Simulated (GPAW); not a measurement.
# 2H-TaSSe monolayer: work function by functional and basis, part 2 of 2

How far do functional and basis move the work function of 2H-TaSSe monolayer?

GPAW 26.7.0; GPAW, PAW setups; layer in a repeated cell with vacuum, relaxation of atoms and in-plane cell (the session's first sound run).

So far, upper work function (eV): step 3 (plane waves, PBE) 5.74; step 5 (self-consistent run: xc = "RPBE") 5.65; step 6 (self-consistent run: xc = "revPBE") 5.64; step 7 (OptPBE vdW: xc = "optPBE-vdW", GPAW, PAW setups, GPAW) 5.95; step 8 (self-consistent run: xc = "vdW-DF2", GPAW, PAW setups, GPAW) 6.06.

### 9. Real-space grid: mode = "fd"

A real-space grid is a second complete basis, so it checks the plane-wave result.

File run.py:

```python
import json
import numpy as np
from ase import Atoms
from gpaw import GPAW

slab = Atoms(
    ['Se', 'Ta', 'S'],
    positions=[
        [-0.00000, 1.96823, 8.00000],
        [-0.00000, -0.00000, 9.72529],
        [-0.00000, 1.96823, 11.23414]],
    cell=[[3.40907, 0.0, 0.0], [-1.70453, 2.95234, 0.0], [0.0, 0.0, 19.2341]],
    pbc=[True, True, False])

slab.calc = GPAW(mode='fd', h=0.18, xc='PBE', kpts={'size': (9, 9, 1), 'gamma': True},
                 occupations={'name': 'fermi-dirac', 'width': 0.05}, nbands='160%',
                 convergence={'density': 1e-05}, maxiter=200,
                 poissonsolver={'dipolelayer': 'xy'},
                 symmetry={'tolerance': 1e-3}, txt='slab.txt')
result = {}
energy = slab.get_potential_energy()
fermi = slab.calc.get_fermi_level()
v = slab.calc.get_electrostatic_potential().mean((0, 1)) - fermi
n = slab.calc.get_pseudo_density().mean((0, 1))
L = slab.cell[2, 2]
z = np.arange(len(v)) * L / len(v)
low, high = slab.positions[:, 2].min(), slab.positions[:, 2].max()
below, above = np.interp([low - 5.8, high + 5.8], z, v)
slopes = [np.interp(x, z, np.gradient(v, z)) for x in (low - 5.8, high + 5.8)]
eps = np.array([[slab.calc.get_eigenvalues(k, s) for k in range(len(slab.calc.get_ibz_k_points()))]
                for s in range(slab.calc.get_number_of_spins())]) - fermi
top, bottom = eps[eps < 0].max(), eps[eps > 0].min()
dipole = slab.get_dipole_moment()[2]
print(f'energy {energy:.4f} eV, Fermi level {fermi:.4f} eV, dipole {dipole:.5f} e A')
print(f'potential 5.8 A off the faces, from the Fermi level: lower {below:.4f} eV, upper {above:.4f} eV')
print(f'slope of the potential there: lower {slopes[0]:.5f}, upper {slopes[1]:.5f} eV/A')
print(f'nearest levels on the mesh: {top:.4f} and {bottom:.4f} eV')
print('magnetic moment', round(slab.get_magnetic_moment(), 3))
result.update(energy=energy, fermi=fermi, dipole=dipole, below=below, above=above, slopes=slopes, edges=[top, bottom],
              z=z.tolist(), v=v.tolist(), n=n.tolist(), positions=slab.positions.tolist(),
              forces=slab.get_forces(apply_constraint=False).tolist(), moments=slab.get_magnetic_moments().tolist())
json.dump(result, open('result.json', 'w'))
```

Command:

```sh
$ OMP_NUM_THREADS=1 OPENBLAS_NUM_THREADS=1 python run.py
```

It took 40 s on 1 thread of Intel Xeon 6975P-C (Granite Rapids), shared host; peak memory 0.35 GiB.

This step gave:

| Quantity | Value |
| --- | --- |
| dipole along the normal | -0.01379 e·Å |
| levels nearest the Fermi level on the mesh | -0.03612, 0.007939 eV from the Fermi level |
| upper work function | 5.737 eV |
| lower work function | 5.489 eV |

The upper face's work function is 5.737 eV, against 5.737 eV in the first plane-wave PBE run at this geometry.

### 10. Atomic orbitals: mode = "lcao"

Atom-centred orbitals end a few angstrom from the surface, which tests how much the density's tail matters.

Changes to run.py since step 9:

```diff
@@ -14,4 +14,4 @@
 
-slab.calc = GPAW(mode='fd', h=0.18, xc='PBE', kpts={'size': (9, 9, 1), 'gamma': True},
-                 occupations={'name': 'fermi-dirac', 'width': 0.05}, nbands='160%',
+slab.calc = GPAW(mode='lcao', basis='dzp', h=0.18, xc='PBE', kpts={'size': (9, 9, 1), 'gamma': True},
+                 occupations={'name': 'fermi-dirac', 'width': 0.05}, nbands='120%',
                  convergence={'density': 1e-05}, maxiter=200,
```

It took 46 s on 1 thread; peak memory 0.26 GiB.

This step gave:

| Item | Value |
| --- | --- |
| dipole along the normal | -0.01690 e·Å |
| levels nearest the Fermi level on the mesh | -0.03744, 0.01314 eV from the Fermi level |
| upper work function | 5.756 eV |
| lower work function | 5.452 eV |

The electrostatic potential energy of an electron (without an applied field's), less the Fermi level, planar mean by z:

| z (Å) | electrostatic potential energy of an electron (without an applied field's), less the Fermi level, planar mean (eV) |
| --- | --- |
| 0.0 | 5.60 |
| 0.5 | 5.45 |
| 1.0 | 5.45 |
| 1.5 | 5.45 |
| 2.0 | 5.45 |
| 2.5 | 5.45 |
| 3.0 | 5.45 |
| 3.5 | 5.45 |
| 4.0 | 5.45 |
| 4.5 | 5.45 |
| 5.0 | 5.45 |
| 5.5 | 5.44 |
| 6.0 | 5.38 |
| 6.5 | 4.99 |
| 7.0 | 3.02 |
| 7.5 | -5.08 |
| 8.0 | -18.5 |
| 8.5 | -7.42 |
| 9.0 | -6.11 |
| 9.5 | -17.3 |
| 10.0 | -16.3 |
| 10.5 | -6.61 |
| 11.0 | -12.5 |
| 11.5 | -9.92 |
| 12.0 | 1.82 |
| 12.5 | 4.99 |
| 13.0 | 5.63 |
| 13.5 | 5.74 |
| 14.0 | 5.75 |
| 14.5 | 5.76 |
| 15.0 | 5.76 |
| 15.5 | 5.76 |
| 16.0 | 5.76 |
| 16.5 | 5.76 |
| 17.0 | 5.76 |
| 17.5 | 5.76 |
| 18.0 | 5.76 |
| 18.5 | 5.76 |
| 19.0 | 5.76 |

The upper face's work function is 5.756 eV, against 5.737 eV in the first plane-wave PBE run at this geometry.

### 11. Cost and result by level

Times are for 1 thread of Intel Xeon 6975P-C (Granite Rapids), shared host. The series side by side:

| no. | run | upper work function (eV) | lower work function (eV) | time | memory (GiB) |
| --- | --- | --- | --- | --- | --- |
| 1 | pw | 5.737 | 5.489 | 9.9 s | 0.18 |
| 2 | LDA | 5.977 | 5.776 | 9.5 s | 0.18 |
| 3 | RPBE | 5.645 | 5.380 | 10 s | 0.18 |
| 4 | revPBE | 5.644 | 5.383 | 12 s | 0.18 |
| 5 | optPBE vdW | 5.945 | 5.692 | 20 s | 0.31 |
| 6 | vdW DF2 | 6.057 | 5.788 | 20 s | 0.31 |
| 7 | fd | 5.737 | 5.489 | 40 s | 0.35 |
| 8 | lcao | 5.756 | 5.452 | 46 s | 0.26 |

### 12. Side by side

Results and costs are gathered.

This step: comparison of work functions, dipole and cost (GPAW 26.7.0).

Ladder, by row:

| step | code | work function, upper (eV) | work function, lower (eV) | dipole (e Å) | wall time (s) | peak memory (GiB) | threads |
| --- | --- | --- | --- | --- | --- | --- | --- |
| pw | GPAW | 5.737 | 5.489 | -0.01376 | 9.94 | 0.18 | 1 |
| LDA | GPAW | 5.977 | 5.776 | -0.01111 | 9.53 | 0.18 | 1 |
| RPBE | GPAW | 5.645 | 5.38 | -0.01469 | 10.18 | 0.18 | 1 |
| revPBE | GPAW | 5.644 | 5.383 | -0.01444 | 11.77 | 0.18 | 1 |
| optPBE-vdW | GPAW | 5.945 | 5.692 | -0.01401 | 20.34 | 0.31 | 1 |
| vdW-DF2 | GPAW | 6.057 | 5.788 | -0.01487 | 20.38 | 0.31 | 1 |
| fd | GPAW | 5.737 | 5.489 | -0.01379 | 40.15 | 0.35 | 1 |
| lcao | GPAW | 5.756 | 5.452 | -0.0169 | 45.54 | 0.26 | 1 |

### 13. Outcome

| Item | Value |
| --- | --- |
| work function, upper and lower face | 5.737 and 5.489 eV |
| dipole along the normal | -0.0138 e Å |

What this shows: With plane waves and PBE the work function is 5.74 eV on the upper face and 5.49 eV on the lower. The two faces differ by 0.25 eV, the step that the slab's dipole makes (e p/(ε0 A) gives 0.25 eV), so the dipole layer is needed. Over the sound runs of the table the upper face's work function spans 5.644 (revPBE) to 6.057 eV (vdW-DF2). The relaxation of atoms and cell ran in a fully periodic cell without the dipole layer, so the atoms of this polar layer felt a small spurious field. The cell holds an odd number of electrons, so without spin polarisation it must come out metallic and without a moment, whatever its true state. The layer's cell and atoms come from the relaxation; spin-orbit coupling and temperature are left out.

[Logs are printed without paths, hosts, clocks, repeated set-up lines and the standing remarks that a program may print on its own settings, such as how far it seeks lower states.]

[Hosts, paths, dates, database ids (printed as entryN), source tags and the programs' standing remarks are cut or masked in the printed files.]
